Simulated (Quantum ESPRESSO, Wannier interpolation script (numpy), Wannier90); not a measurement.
# 2H SnSSe monolayer: intrinsic spin Hall effect, part 2 of 3

Aim: the intrinsic spin Hall conductivity of 2H SnSSe monolayer and its change with filling.

Quantum ESPRESSO and Wannier90; PBE, plane waves, spinors with spin–orbit coupling; Wannier interpolation.

So far. Step 3 (Relaxation): Over 10 geometries the lattice constant goes from 3.509 to 3.669 Å and the thickness between the outer atoms from 3.45 to 3.35 Å; the total force ends at 0.0021 eV/Å. Step 4 (The state with spin–orbit coupling): The run, held to time reversal, converged; its Fermi energy lies at -0.20 eV on this program's zero.

### 8. Wannier90

Level of this step: PBE plane-wave DFT on spinors with spin-orbit coupling, PseudoDojo norm-conserving fully relativistic potentials; Wannier functions (Wannier90).

The subspace is chosen for smoothness across the zone with the frozen states kept; with no localisation steps the functions are the projections of the trial orbitals on that subspace.

Input file w.win:

```
num_wann = 24
num_bands = 81
exclude_bands = 1-20
dis_win_max = 17.57
dis_froz_max = 2.91
dis_num_iter = 40
dis_conv_tol = 1e-7
dis_mix_ratio = 0.8
num_iter = 0
conv_tol = 1e-6
conv_window = 4
num_print_cycles = 50
guiding_centres = true
spinors = true
spn_formatted = true
write_u_matrices = true
begin projections
f=0.000000,0.000000,0.503357:s;p
f=0.333333,0.666667,0.601468:s;p
f=0.333333,0.666667,0.395175:s;p
end projections
begin unit_cell_cart
ang
 3.66921285 0.00000000 0.00000000
 -1.83460642 3.17763154 0.00000000
 0.00000000 0.00000000 16.25000000
end unit_cell_cart
begin atoms_frac
Sn 0.00000000 0.00000000 0.50335726
S 0.33333333 0.66666667 0.60146815
Se 0.33333333 0.66666667 0.39517459
end atoms_frac
mp_grid = 4 4 1
begin kpoints
 0.0000000000 0.0000000000 0.0000000000
 0.0000000000 0.2500000000 0.0000000000
 0.0000000000 0.5000000000 0.0000000000
 ... (the rest of the uniform mesh)
end kpoints
```

Launch:

```bash
$ OMP_NUM_THREADS=1 mpirun -n 4 wannier90.x w > wannier90.out
```

The log of the run:

```text
[excerpt: banners, tables of k-points and intermediate centres left out]
                                    SYSTEM
                                    ------
                              Lattice Vectors (Ang)
                    a_1     3.669213   0.000000   0.000000
                    a_2    -1.834606   3.177632   0.000000
                    a_3     0.000000   0.000000  16.250000
                   Unit Cell Volume:     189.46536  (Ang^3)
                        Reciprocal-Space Vectors (Ang^-1)
                    b_1     1.712407   0.988659  -0.000000
                    b_2     0.000000   1.977317   0.000000
                    b_3     0.000000  -0.000000   0.386658
 *----------------------------------------------------------------------------*
 |   Site       Fractional Coordinate          Cartesian Coordinate (Ang)     |
 +----------------------------------------------------------------------------+
 | sn   1   0.00000   0.00000   0.50336   |    0.00000   0.00000   8.17956    |
 | s    1   0.33333   0.66667   0.60147   |   -0.00000   2.11842   9.77386    |
 | se   1   0.33333   0.66667   0.39517   |   -0.00000   2.11842   6.42159    |
 *----------------------------------------------------------------------------*
                                ------------
[... cut ...]
  WF centre and spread    6  ( -0.000001,  0.245126,  8.152688 )     2.60321288
  WF centre and spread    7  (  0.000000, -0.259086,  8.152689 )     2.60377836
  WF centre and spread    8  (  0.000000, -0.259086,  8.152689 )     2.60377836
  WF centre and spread    9  ( -0.000017,  2.118431,  9.768580 )     0.96841218
  WF centre and spread   10  ( -0.000017,  2.118431,  9.768580 )     0.96841218
  WF centre and spread   11  ( -0.000001,  2.118421,  9.714423 )     1.65093104
  WF centre and spread   12  ( -0.000001,  2.118421,  9.714423 )     1.65093104
  WF centre and spread   13  (  0.000016,  2.095936,  9.785433 )     1.41407577
  WF centre and spread   14  (  0.000016,  2.095936,  9.785433 )     1.41407577
  WF centre and spread   15  ( -0.000001,  2.141821,  9.785431 )     1.41410047
  WF centre and spread   16  ( -0.000001,  2.141821,  9.785431 )     1.41410047
  WF centre and spread   17  ( -0.000017,  2.118431,  6.425642 )     1.04760920
  WF centre and spread   18  ( -0.000017,  2.118431,  6.425642 )     1.04760920
  WF centre and spread   19  ( -0.000001,  2.118421,  6.449330 )     1.89153572
  WF centre and spread   20  ( -0.000001,  2.118421,  6.449330 )     1.89153572
  WF centre and spread   21  (  0.000017,  2.097412,  6.392835 )     1.65688500
  WF centre and spread   22  (  0.000017,  2.097412,  6.392835 )     1.65688500
  WF centre and spread   23  ( -0.000000,  2.140566,  6.392838 )     1.65692166
  WF centre and spread   24  ( -0.000000,  2.140566,  6.392838 )     1.65692166
  Sum of centres and spreads ( -0.000005, 33.870957,194.783080 )    41.83153647
         Spreads (Ang^2)       Omega I      =    27.506929841
        ================       Omega D      =     0.080400454
                               Omega OD     =    14.244206170
    Final Spread (Ang^2)       Omega Total  =    41.831536465
 Writing checkpoint file w.chk... done
 *---------------------------------------------------------------------------*
 |                               PLOTTING                                    |
 *---------------------------------------------------------------------------*
 *===========================================================================*
 *===========================================================================*
 All done: wannier90 exiting
```

Hardware: 4 MPI ranks of Arm Neoverse V1, shared host.

Wannier90's subspace iteration was stopped at its cap, which is common practice; the check of the interpolation is the first test of the model.

This step gave:

```yaml
gauge_invariant_spread: 27.51 Å²
diagonal_spread: 0.08040 Å²
off_diagonal_spread: 14.24 Å²
total_spread: 41.83 Å²
```

### 9. Check of the interpolation

Before any sum the model is held against the path.

Input file w.win:

```
(the same file with)
geninterp = true
```

Launch:

```bash
$ OMP_NUM_THREADS=1 postw90.x w > geninterp.out
```

The log of the run:

```text
[excerpt: banners, tables of k-points and intermediate centres left out]
                                    SYSTEM
                                    ------
                              Lattice Vectors (Ang)
                    a_1     3.669213   0.000000   0.000000
                    a_2    -1.834606   3.177632   0.000000
                    a_3     0.000000   0.000000  16.250000
                   Unit Cell Volume:     189.46536  (Ang^3)
                        Reciprocal-Space Vectors (Ang^-1)
                    b_1     1.712407   0.988659  -0.000000
                    b_2     0.000000   1.977317   0.000000
                    b_3     0.000000  -0.000000   0.386658
 *----------------------------------------------------------------------------*
 |   Site       Fractional Coordinate          Cartesian Coordinate (Ang)     |
 +----------------------------------------------------------------------------+
 | sn   1   0.00000   0.00000   0.50336   |    0.00000   0.00000   8.17956    |
 | s    1   0.33333   0.66667   0.60147   |   -0.00000   2.11842   9.77386    |
 | se   1   0.33333   0.66667   0.39517   |   -0.00000   2.11842   6.42159    |
 *----------------------------------------------------------------------------*
 *-------------------------------- POSTW90 -----------------------------------*
 |  Number of Wannier Functions               :                24             |
 |  Number of electrons per state             :                 1             |
 |  Scissor shift applied to conduction bands :             0.000             |
 |  Number of valence bands                   :       not defined             |
 |  Fermi energy (eV)                         :             0.000             |
 |  Output verbosity (1=low, 5=high)          :                 1             |
[... cut ...]
 *----------------------------------------------------------------------------*
 *----------------------------------------------------------------------------*
 *------------------------Generic Band Interpolation--------------------------*
 |  Compute Properties at given k-points      :                 T             |
 |  Calculate band gradients                  :                 F             |
 |  Write data into a single file             :                 T             |
 *----------------------------------------------------------------------------*
 *---------------------------------- K-MESH ----------------------------------*
 +----------------------------------------------------------------------------+
 |                    Distance to Nearest-Neighbour Shells                    |
 |                    ------------------------------------                    |
 |          Shell             Distance (Ang^-1)          Multiplicity         |
 |          -----             -----------------          ------------         |
 +----------------------------------------------------------------------------+
 | The b-vectors are chosen automatically                                     |
 | The following shells are used:                       1,  2                 |
 +----------------------------------------------------------------------------+
 |                        Shell   # Nearest-Neighbours                        |
 |                        -----   --------------------                        |
 |                          1               2                                 |
 |                          2               6                                 |
 +----------------------------------------------------------------------------+
 | Completeness relation is fully satisfied [Eq. (B1), PRB 56, 12847 (1997)]  |
 +----------------------------------------------------------------------------+
 |                  b_k Vectors (Ang^-1) and Weights (Ang^2)                  |
 |                  ----------------------------------------                  |
 |            No.         b_k(x)      b_k(y)      b_k(z)        w_b           |
 |            ---        --------------------------------     --------        |
 +----------------------------------------------------------------------------+
 |                           b_k Directions (Ang^-1)                          |
 |                           -----------------------                          |
 |            No.           x           y           z                         |
 |            ---        --------------------------------                     |
 +----------------------------------------------------------------------------+
 Reading restart information from file w.chk :
 written on   at 00:31:01 ... done
 *---------------------------------------------------------------------------*
 |                      Generic Band Interpolation routines                  |
 *---------------------------------------------------------------------------*
 |                                All done.                                  |
 *---------------------------------------------------------------------------*
 *===========================================================================*
 *===========================================================================*
 All done: postw90 exiting
```

Wannier model against the run's bands. The electronic bands at the labelled points (eV, zero at the Fermi level; # counts the bands kept):

```csv
point,#7,#8,#9,#10,#11,#12,#13,#14
Γ,-0.34,-0.34,-0.05,-0.05,0.44,0.44,4.21,4.21
halfway,-1.50,-1.43,-0.68,-0.66,1.00,1.04,2.84,2.87
M,-1.07,-1.07,-0.88,-0.88,-0.06,-0.06,2.07,2.07
halfway,-2.00,-1.93,-0.84,-0.80,0.39,0.49,2.43,2.50
K,-2.86,-2.74,-0.75,-0.74,0.68,0.79,2.06,2.15
halfway,-1.44,-1.35,-1.09,-1.06,1.26,1.37,3.30,3.39
Γ,-0.34,-0.34,-0.05,-0.05,0.44,0.44,4.21,4.21
```

The same for DFT:

```csv
point,#7,#8,#9,#10,#11,#12,#13,#14
Γ,-0.34,-0.34,-0.05,-0.05,0.44,0.44,3.56,3.56
M,-1.07,-1.07,-0.88,-0.88,-0.06,-0.06,2.07,2.07
K,-2.81,-2.69,-0.75,-0.73,0.69,0.80,2.10,2.20
Γ,-0.34,-0.34,-0.05,-0.05,0.44,0.44,3.56,3.56
```

Read from the output:

```
miss along the path near the Fermi energy, r.m.s.  : 0.0114 eV
miss along the path near the Fermi energy, largest : 0.0367 eV
```

(Part 2 of 3 ends here.)

[Logs and program files are shortened in this print: banners, set-up blocks, solver, clock and traceback lines can be left out without a mark of their own.]

[Logs are printed without paths, hosts, clocks, repeated set-up lines and the standing remarks that a program may print on its own settings, such as how far it seeks lower states.]

[Hosts, paths, dates, database ids (printed as entryN), source tags and the programs' standing remarks are cut or masked in the printed files.]

[Where a cell is said to come from a database of computed structures, the database is the Materials Project.]

[Lattice constants of own cells that a recipe calls measured were typed without a cited source.]

[This study's Quantum ESPRESSO runs used version 7.5.]
